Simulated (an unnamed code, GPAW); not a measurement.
# Ti2COS MXene bilayer, AB: work function by functional and basis

How far do functional and basis move the work function of Ti2COS MXene bilayer, AB?

Calculated with GPAW 26.7.0 and the unnamed code; unnamed-code plane waves; layer without images along its normal, relaxation of atoms and in-plane cell, with D3(BJ) dispersion; PAW set soft_1, in the first sound run; inputs show where later runs differ.

### Step 1. Starting point

The cell holds 10 atoms: 2 S, 4 Ti, 2 C and 2 O. Its edges and angles: a = 3.100 Å, b = 3.100 Å, c = 27.502 Å, α = 90.0°, β = 90.0°, γ = 120.0°. Regions: layer 1: Ti2COS MXene, 5 atoms (1 S, 2 Ti, 1 C and 1 O); layer 2: Ti2COS MXene, 5 atoms (1 S, 2 Ti, 1 C and 1 O). Vacuum lies along c.

### Step 2. Relaxing the atoms

The atoms are relaxed first, since the surface dipole, and with it the work function, follows the positions of the outer layers.

input.yaml reads:

```yaml
crystal:
  lattice:
    - [3.10024, 0.0, 0.0]
    - [-1.55012, 2.6848865978, 0.0]
    - [0.0, 0.0, 27.501552243]
  atoms:
    - { symbol: S, position: [0.3333333333, 0.6666666667, 0.2545310875] }
    - { symbol: Ti, position: [0.6666666667, 0.3333333333, 0.3174720403] }
    - { symbol: C, position: [0.0, 0.0, 0.3619521517] }
    - { symbol: Ti, position: [0.3333333333, 0.6666666667, 0.4064322631] }
    - { symbol: O, position: [0.6666666667, 0.3333333333, 0.4463666637] }
    - { symbol: S, position: [0.6666666667, 0.3333333333, 0.5536333363] }
    - { symbol: Ti, position: [0.0, 0.0, 0.6165742891] }
    - { symbol: C, position: [0.3333333333, 0.6666666667, 0.6610544005] }
    - { symbol: Ti, position: [0.6666666667, 0.3333333333, 0.7055345119] }
    - { symbol: O, position: [0.0, 0.0, 0.7454689125] }
  periodic: [true, true, false]
kpoints:
  mp_grid: { grid: [12, 12, 1] }
hamiltonian:
  xc: pbe
  dispersion: d3bj
  pseudopotentials: { kind: paw, paw: { folder: soft_1 } }
scf:
  occupations: { method: fermi_dirac, width: 0.05 }
relax:
  f_tol: 0.01
  max_steps: 90
  cell: {}
```

On the command line:

```console
$ dft run input.yaml --threads 4 --pin off --max-ram 8192MiB --backend cpu --events-out ev --progress --plain --runs-dir out
```

Numbers of over 12 decimals in the logs are rounded to 6 here.

The program printed:

```text
Warning: crystal.periodic: the lattice vector that does not repeat stood 0.000° off the slab's normal, 27.502 Å along it as the deck builds it. The run solves the slab on a vector along the normal, 50.803 Å long, with every atom where it was (on the deck's vector they left 14.00 Å outside them, and the widest stretch free of ions among them is 2.95 Å). A fractional position that the run reports is one of the run's ce [...]
crystal.periodic: the lattice vector that does not repeat stood 0.000° off the slab's normal, 27.502 Å along it as the deck builds it. The run solves the slab on a vector along the normal, 50.803 Å long, with every atom where it was (on the deck's vector they left 14.00 Å outside them, and the widest stretch free of ions among them is 2.95 Å). A fractional position that the run reports is one of the run's cell, which [...]
Engine: dft, aarch64-unknown-linux-gnu
Pseudopotentials: kind: paw
Pseudopotential: S, paw, valence charge 6, recommended cutoff 420 eV (normal), soft_1/S.paw
Pseudopotential: Ti, paw, valence charge 12, recommended cutoff 420 eV (normal), soft_1/Ti.paw
Pseudopotential: C, paw, valence charge 4, recommended cutoff 420 eV (normal), soft_1/C.paw
Pseudopotential: O, paw, valence charge 6, recommended cutoff 420 eV (normal), soft_1/O.paw
Functional definition: PBE
  parameter kappa = 0.804
  parameter beta = 0.066725
  exchange = pbe_x(kappa = kappa, mu = beta*pi^2/3)
  correlation = pbe_c(beta = beta)
Crystal: 10 atoms, lattice volume = 422.875 Å³
Basis set: ecut = 420 eV, 8221 PW (Γ), exchange–correlation on 48×48×720 points (8 copies of the dense FFT grid, shifted against one another)
Bands: 50, of which v1, the nominal top of the filled ones, is band 40 counted from 1 (39 counted from 0)
Symmetry: 6 space group operations
Space group: P3m1 (ITA 156), of the structure as read, at distance tolerance 7.5e-5 Å
k-points: 19 of 144 (time reversal used)
Non-local potential: S, projectors of the file, l = 0: 2, l = 1: 2, l = 2: 1
Non-local potential: Ti, projectors of the file, l = 0: 3, l = 1: 2, l = 2: 3, l = 3: 1
Non-local potential: C, projectors of the file, l = 0: 2, l = 1: 2, l = 2: 1
Non-local potential: O, projectors of the file, l = 0: 2, l = 1: 2, l = 2: 1
PAW form: soft (Blöchl's): semilocal exchange-correlation on the pseudo side does not see the compensation charge
PAW one-centre angular grid: S, 110 points (default); XC on 64 Gauss nodes
PAW one-centre angular grid: Ti, 590 points (default); XC on 64 Gauss nodes
PAW one-centre angular grid: C, 110 points (default); XC on 64 Gauss nodes
PAW one-centre angular grid: O, 110 points (default); XC on 64 Gauss nodes
Initial density: superposition of atomic densities (neutral atoms: chi_scale 0, normalization atom)
Initial wavefunctions: pseudopotential atomic-orbital guess
Functional: x = pbe(κ = 0.804, μ = 0.219515), c = pbe(β = 0.066725)
SCF iter   1: F=—  HF=-13462.775496 eV  |F-HF|=—  |Δ(HF+E_count)|=         —  Δρ=9.00e-2  dr2=5.94e1  ethr=3.10e-3  ⟨swp⟩=9.6  Hψ=5615  notcnv=0  defer=8
preconditioner: auto → LDOS  [metal: Δε(μ)=0.046 eV  Ē_g=8.976 eV  σ=0.050 eV  W_gap=0.22  n_scr=32 (ndim 8)  ℏωp=12.5 eV  f_vac=0.668  D(μ)=4.81/eV (n_scr^D=22)  β→1.0]
SCF iter   2: F=—  HF=-13469.625303 eV  |F-HF|=—  |Δ(HF+E_count)|=    6.85e0  Δρ=1.74e-1  dr2=1.58e2  ethr=3.10e-3  ⟨swp⟩=8.0  Hψ=3825  notcnv=0  defer=64  recentre
SCF iter   3: F=—  HF=-13453.502858 eV  |F-HF|=—  |Δ(HF+E_count)|=    1.61e1  Δρ=3.71e-2  dr2=9.02e0  ethr=3.10e-3  ⟨swp⟩=8.4  Hψ=3657  notcnv=0  defer=8
SCF iter   4: F=—  HF=-13452.368525 eV  |F-HF|=—  |Δ(HF+E_count)|=    1.13e0  Δρ=1.88e-2  dr2=2.14e0  ethr=3.10e-3  ⟨swp⟩=3.3  Hψ=1658  notcnv=0  defer=59
SCF iter   5: F=—  HF=-13452.077424 eV  |F-HF|=—  |Δ(HF+E_count)|=   2.91e-1  Δρ=6.80e-3  dr2=2.87e-1  ethr=2.67e-3  ⟨swp⟩=4.3  Hψ=1875  notcnv=0  defer=63
SCF iter   6: F=—  HF=-13452.048899 eV  |F-HF|=—  |Δ(HF+E_count)|=   2.85e-2  Δρ=2.58e-3  dr2=6.27e-2  ethr=3.59e-4  ⟨swp⟩=5.6  Hψ=2254  notcnv=0  defer=65
SCF iter   7: F=—  HF=-13452.043007 eV  |F-HF|=—  |Δ(HF+E_count)|=   5.89e-3  Δρ=9.14e-4  dr2=4.50e-3  ethr=7.83e-5  ⟨swp⟩=3.6  Hψ=1825  notcnv=0  defer=59
SCF iter   8: F=—  HF=-13452.042553 eV  |F-HF|=—  |Δ(HF+E_count)|=   4.55e-4  Δρ=1.70e-4  dr2=5.32e-4  ethr=5.62e-6  ⟨swp⟩=3.1  Hψ=1947  notcnv=0  defer=58
SCF iter   9: F=—  HF=-13452.042525 eV  |F-HF|=—  |Δ(HF+E_count)|=   2.72e-5  Δρ=8.73e-5  dr2=4.75e-5  ethr=6.65e-7  ⟨swp⟩=2.9  Hψ=1707  notcnv=0  defer=58
SCF iter  10: F=—  HF=-13452.042584 eV  |F-HF|=—  |Δ(HF+E_count)|=   5.84e-5  Δρ=2.69e-5  dr2=2.51e-6  ethr=5.94e-8  ⟨swp⟩=3.0  Hψ=1764  notcnv=0  defer=58
SCF iter  11: F=—  HF=-13452.042584 eV  |F-HF|=—  |Δ(HF+E_count)|=   3.80e-7  Δρ=9.38e-6  dr2=2.56e-7  ethr=3.14e-9  ⟨swp⟩=3.1  Hψ=2051  notcnv=0  defer=58
SCF iter  12: F=-13452.042585 eV  HF=-13452.042585 eV  |F-HF|=8.88e-8  |Δ(HF+E_count)|=   3.01e-7  Δρ=2.91e-6  dr2=3.00e-8  ethr=1.25e-10  ⟨swp⟩=7.0  Hψ=4312  notcnv=0
SCF 1 converged in 12 iterations: F = -13452.042585 eV  dr2 = 3.00e-8
  greatest PAW one-centre occupation: 0.999 electrons in one spin orbital (limit 2), on the Ti atom at site 8 (counted from 0), in its partial waves of l = 0
relax step   1: F+E_penalty+E_count = -13452.04258462 eV  Δ(F+E_penalty+E_count) = +0.000e0 eV  max|allowed force component| = 3.349e0 eV/Å  Δτ_max = 0.0000 Å  P = -14.779 N/m  Ω = 422.875 Å³  fix = [c, alpha, beta]  reactions: c -0.000 N/m  (12 SCF iters, dr2 threshold 1.00e-7 eV, accepted)
Crystal: 10 atoms, lattice volume = 419.681 Å³
Basis set: ecut = 420 eV, 8149 PW (Γ), exchange–correlation on 48×48×720 points (8 copies of the dense FFT grid, shifted against one another)
Initial density: handed on by an earlier stage of this run
Initial wavefunctions: those handed on with the density
iter 1 solved again at ethr=2.37e-3 eV; its pass at ethr=3.10e-3 eV (dr2=1.89e0 eV) is discarded
SCF iter   1: F=—  HF=-13453.111337 eV  |F-HF|=—  |Δ(HF+E_count)|=         —  Δρ=9.30e-3  dr2=1.93e0  ethr=2.37e-3  ⟨swp⟩=1.6  Hψ=6785  notcnv=0
preconditioner: auto → LDOS  [metal: Δε(μ)=0.035 eV  Ē_g=7.709 eV  σ=0.050 eV  W_gap=0.18  n_scr=32 (ndim 8)  ℏωp=12.6 eV  f_vac=0.680  D(μ)=1.72/eV (n_scr^D=12)  β→1.0]
SCF iter   2: F=—  HF=-13453.091454 eV  |F-HF|=—  |Δ(HF+E_count)|=   1.99e-2  Δρ=1.10e-2  dr2=1.01e0  ethr=2.37e-3  ⟨swp⟩=4.4  Hψ=2572  notcnv=0  defer=32
SCF iter   3: F=—  HF=-13452.931273 eV  |F-HF|=—  |Δ(HF+E_count)|=   1.60e-1  Δρ=2.64e-3  dr2=6.11e-2  ethr=1.26e-3  ⟨swp⟩=3.5  Hψ=1955  notcnv=0  defer=58
[...]
relax step   4: F+E_penalty+E_count = -13452.97742795 eV  Δ(F+E_penalty+E_count) = -3.511e-2 eV  max|allowed force component| = 1.219e-1 eV/Å  Δτ_max = 0.0989 Å  P = +0.047 N/m  Ω = 417.091 Å³  energy of the carried Pulay correction = +2.339e-3 eV  fix = [c, alpha, beta]  reactions: c +0.000 N/m  (7 SCF iters, dr2 threshold 1.00e-6 eV, accepted)
[...]
relax step   5: F+E_penalty+E_count = -13452.97877626 eV  Δ(F+E_penalty+E_count) = -1.348e-3 eV  max|allowed force component| = 6.709e-2 eV/Å  Δτ_max = 0.0147 Å  P = -0.141 N/m  Ω = 416.741 Å³  energy of the carried Pulay correction = +2.481e-3 eV  fix = [c, alpha, beta]  reactions: c -0.000 N/m  (6 SCF iters, dr2 threshold 9.29e-7 eV, accepted)
[...]
relax step   6: F+E_penalty+E_count = -13452.97906132 eV  Δ(F+E_penalty+E_count) = -2.851e-4 eV  max|allowed force component| = 7.843e-3 eV/Å  Δτ_max = 0.0025 Å  P = +0.055 N/m  Ω = 416.520 Å³  energy of the carried Pulay correction = +2.571e-3 eV  fix = [c, alpha, beta]  reactions: c +0.000 N/m  (5 SCF iters, dr2 threshold 2.81e-7 eV, accepted)
[...]
relax step   7: F+E_penalty+E_count = -13452.97901744 eV  Δ(F+E_penalty+E_count) = +4.388e-5 eV  max|allowed force component| = 4.170e-3 eV/Å  Δτ_max = 0.0006 Å  P = -0.031 N/m  Ω = 416.638 Å³  energy of the carried Pulay correction = +2.523e-3 eV  fix = [c, alpha, beta]  reactions: c -0.000 N/m  (7 SCF iters, dr2 threshold 1.35e-9 eV, accepted)
[...]
relax step   8: F+E_penalty+E_count = -13452.97673135 eV  Δ(F+E_penalty+E_count) = +2.286e-3 eV  max|allowed force component| = 3.653e-3 eV/Å  Δτ_max = 0.0000 Å  P = -0.092 N/m  Ω = 416.638 Å³  fix = [c, alpha, beta]  reactions: c -0.000 N/m  stress off target by 9.15e-2 N/m on what of the cell is left free  SCF on the basis re-selected at this cell (its energy is not comparable with the rows above)  (8 SCF iters)
[...]
relax step   9: F+E_penalty+E_count = -13452.97679066 eV  Δ(F+E_penalty+E_count) = -5.930e-5 eV  max|allowed force component| = 6.531e-4 eV/Å  Δτ_max = 0.0006 Å  P = +0.003 N/m  Ω = 416.504 Å³  energy of the carried Pulay correction = +5.162e-5 eV  fix = [c, alpha, beta]  reactions: c +0.000 N/m  (6 SCF iters, dr2 threshold 3.79e-9 eV, accepted)
iter 1 solved again at ethr=3.17e-7 eV; its pass at ethr=3.10e-3 eV (dr2=2.54e-4 eV) is discarded
SCF iter   1: F=—  HF=-13452.976714 eV  |F-HF|=—  |Δ(HF+E_count)|=         —  Δρ=2.00e-6  dr2=4.41e-8  ethr=3.17e-7  ⟨swp⟩=6.3  Hψ=10312  notcnv=0
eigensolver tolerance schedule: the retry pair's looser diagonalisation over-reported the residual by 5751.77 of it (diagonalisation noise at 1.43 of the residual, at the tolerance the schedule requests for it); recorded, not acted on — ethr = c·dr2/N_el stays at c = 1.0e-1
SCF iter   2: F=—  HF=-13452.976758 eV  |F-HF|=—  |Δ(HF+E_count)|=   4.40e-5  Δρ=3.29e-6  dr2=1.53e-7  ethr=5.52e-11  ⟨swp⟩=6.0  Hψ=3746  notcnv=0
SCF iter   3: F=—  HF=-13452.976758 eV  |F-HF|=—  |Δ(HF+E_count)|=   1.67e-8  Δρ=1.23e-6  dr2=1.72e-8  ethr=5.52e-11  ⟨swp⟩=3.1  Hψ=1604  notcnv=0
SCF iter   4: F=—  HF=-13452.976758 eV  |F-HF|=—  |Δ(HF+E_count)|=   2.64e-9  Δρ=8.27e-7  dr2=8.25e-9  ethr=2.16e-11  ⟨swp⟩=2.6  Hψ=1485  notcnv=0
SCF iter   5: F=—  HF=-13452.976758 eV  |F-HF|=—  |Δ(HF+E_count)|=  4.84e-10  Δρ=5.93e-7  dr2=4.37e-9  ethr=1.03e-11  ⟨swp⟩=1.8  Hψ=1243  notcnv=0
SCF iter   6: F=—  HF=-13452.976758 eV  |F-HF|=—  |Δ(HF+E_count)|=  9.28e-11  Δρ=2.27e-7  dr2=4.29e-10  ethr=5.46e-12  ⟨swp⟩=2.7  Hψ=1462  notcnv=0
SCF iter   7: F=—  HF=-13452.976758 eV  |F-HF|=—  |Δ(HF+E_count)|=  3.27e-11  Δρ=5.66e-8  dr2=4.36e-11  ethr=1.00e-12  ⟨swp⟩=3.3  Hψ=1951  notcnv=0
SCF iter   8: F=—  HF=-13452.976758 eV  |F-HF|=—  |Δ(HF+E_count)|=  8.73e-11  Δρ=6.24e-8  dr2=4.47e-11  ethr=1.00e-12  ⟨swp⟩=9.9  Hψ=5788  notcnv=0
SCF iter   9: F=-13452.976758 eV  HF=-13452.976758 eV  |F-HF|=1.75e-10  |Δ(HF+E_count)|=  2.15e-10  Δρ=7.77e-9  dr2=4.24e-13  ethr=1.00e-12  ⟨swp⟩=8.1  Hψ=5668  notcnv=0
SCF 10 converged in 9 iterations: F = -13452.976758 eV  dr2 = 4.24e-13
relax step  10: F+E_penalty+E_count = -13452.97675800 eV  Δ(F+E_penalty+E_count) = +3.266e-5 eV  max|allowed force component| = 6.305e-4 eV/Å  Δτ_max = 0.0000 Å  P = +0.002 N/m  Ω = 416.504 Å³  fix = [c, alpha, beta]  reactions: c +0.000 N/m  stress off target by 2.21e-3 N/m on what of the cell is left free  SCF on the basis re-selected at this cell (its energy is not comparable with the rows above)  (9 SCF iters)
basis re-selected at this cell: Δ(F+E_penalty+E_count) = +3.266e-5 eV, ΔP = -0.000 N/m vs the last step (what re-selecting the basis moved, of the pressure what is left beyond the Pulay correction that the steps carried, after the strain that the cell walked since its last selection, with what the two solves' SCF thresholds leave and, on support functions, any second-order correction that the steps lacked; it is no m [...]
SCF converged after 9 iterations
Free energy (F): -13452.976758 eV
Harris-Foulkes:  -13452.976758 eV  (|F-HF|=1.75e-10)
Internal energy: -13452.959498 eV  (E = F + TS)
E sigma→0 (E₀):  -13452.968128 eV
Entropy (-TS):   -0.017260 eV (-1.726 meV/atom)
Fermi energy:    -5.788427 eV
--- Per-component energies (eV) ---
  E_band       = -2011.216970
  E_kinetic    = 1842.550176
  E_local      = -543972.581393  (includes V_loc(G=0)·N_el)
  E_nonlocal   = 456.833689
  E_hartree    = 270760.816140
  E_xc         = -884.884698
  E_vxc        = -1053.014838  (∫ρ·V_xc dr)
  E_paw        = -5904.926817  (= ΣΔE_a)
  E_vpaw       = -806.638201  (= ΣTr[D̂ρ^β])
  E_aug_tail   = 0.001287  (compensation charges beyond the density's cutoff)
  E_ewald      = 264252.438611
  E_disp       = -3.206492  (pairwise vdW)
  E_smearing   = -0.017260  (= −TS)
  E_closure    = -0.000000  (closes the sum)
  Σ components = -13452.976758   (vs F -13452.976758, Δ=0.00e0)
--- Forces (eV/Å), atoms counted from 1 ---
  atom   1  S      0.00000000     0.00000000    -0.00002596
  atom   2  Ti     0.00000000    -0.00000000     0.00027453
  atom   3  C     -0.00000000     0.00000000     0.00003930
  atom   4  Ti    -0.00000000    -0.00000000    -0.00020606
  atom   5  O     -0.00000000    -0.00000000     0.00011365
  atom   6  S     -0.00000000     0.00000000    -0.00042602
  atom   7  Ti     0.00000000    -0.00000000     0.00044872
  atom   8  C      0.00000000     0.00000000     0.00029955
  atom   9  Ti    -0.00000000    -0.00000000    -0.00063078
  atom  10  O      0.00000000    -0.00000000     0.00011062
  max |Σ_I F_I| component: 2.46e-6 eV/Å
--- 2D stress c σ (N/m, compression-positive) ---
        0.002207       0.000000       0.000000
        0.000000       0.002207       0.000000
        0.000000       0.000000       0.000000
  P = ½ c Tr σ = 0.0022 N/m
--- Relaxed structure (8 steps of the walk, 8 accepted, 2 SCFs on fresh bases) ---
  F+E_penalty+E_count = -13452.97675800 eV   max|allowed force component| = 6.305e-4 eV/Å   (the final SCF, on the basis selected at the relaxed cell)
  cell:  # Å, volume = 416.5042 Å³
    - [3.076800, 0, 0]
    - [-1.538400, 2.664587, 0]
    - [0, 0, 50.803104]
  atoms:
    - { symbol: S, position: [0.333333, 0.666667, 0.141428] }
    - { symbol: Ti, position: [0.666667, 0.333333, 0.172945] }
    - { symbol: C, position: [1.7406993588062462e-17, -2.0697164054729013e-17, 0.196241] }
    - { symbol: Ti, position: [0.333333, 0.666667, 0.222209] }
    - { symbol: O, position: [0.666667, 0.333333, 0.239438] }
    - { symbol: S, position: [0.666667, 0.333333, 0.301377] }
    - { symbol: Ti, position: [1.6948434814660854e-17, -2.161428160153223e-17, 0.332767] }
    - { symbol: C, position: [0.333333, 0.666667, 0.356124] }
    - { symbol: Ti, position: [0.666667, 0.333333, 0.382061] }
    - { symbol: O, position: [1.5867108830198985e-17, -2.377693357045597e-17, 0.399454] }
```

The job ended after 2.1 min (4 threads of Arm Neoverse V1, shared host; peak memory 0.96 GiB; 7.8 min of CPU time).

This run has no spin polarisation, although Ti can carry a moment.

Step by step:

```csv
step,energy less that of the first step (eV),largest force component (eV/Å),volume (Å³)
1,0.0000,3.3495,422.87
2,-0.8806,1.1488,419.68
3,-0.8997,0.5634,411.60
4,-0.9348,0.1219,417.09
5,-0.9362,0.0671,416.74
6,-0.9365,0.0078,416.52
7,-0.9364,0.0042,416.64
8*,-0.9341,0.0037,416.64
9,-0.9342,0.0007,416.50
10*,-0.9342,0.0006,416.50
```

Relaxation steps marked * repeat the geometry before them on a plane-wave basis chosen anew for their cell, so energy and pressure can jump there.

Forces are held to the 6 operations that the run works with; a distortion that breaks them can't arise in this run.

```csv
cell as run,before,after,change
a (Å),3.100,3.077,-0.8 %
b (Å),3.100,3.077,-0.8 %
```

The atoms that moved most (Å, along periodic axes as changes of fractional coordinates times the final cell, across vacuum about the mean position):

```csv
atom,dx,dy,dz,length
O10,0.000,0.000,-0.208,0.208
S1,0.000,0.000,0.185,0.185
O5,0.000,0.000,-0.112,0.112
Ti4,0.000,0.000,0.111,0.111
C8,0.000,0.000,-0.088,0.088
S6,0.000,0.000,0.085,0.085
Ti2,0.000,0.000,0.055,0.055
Ti7,0.000,0.000,-0.051,0.051
```

This step gave:

| Item | Value |
| --- | --- |
| free energy | -13452.9768 eV |
| smearing term TS | 0.01726 eV |
| symmetry operations | 6 |

The relaxation lowered the energy of the cell by 0.934 eV.

(Continued in part 2 of 3.)

[Logs are printed without paths, hosts, clocks, repeated set-up lines and the standing remarks that a program may print on its own settings, such as how far it seeks lower states.]

[Hosts, paths, dates, database ids (printed as entryN), source tags and the programs' standing remarks are cut or masked in the printed files.]
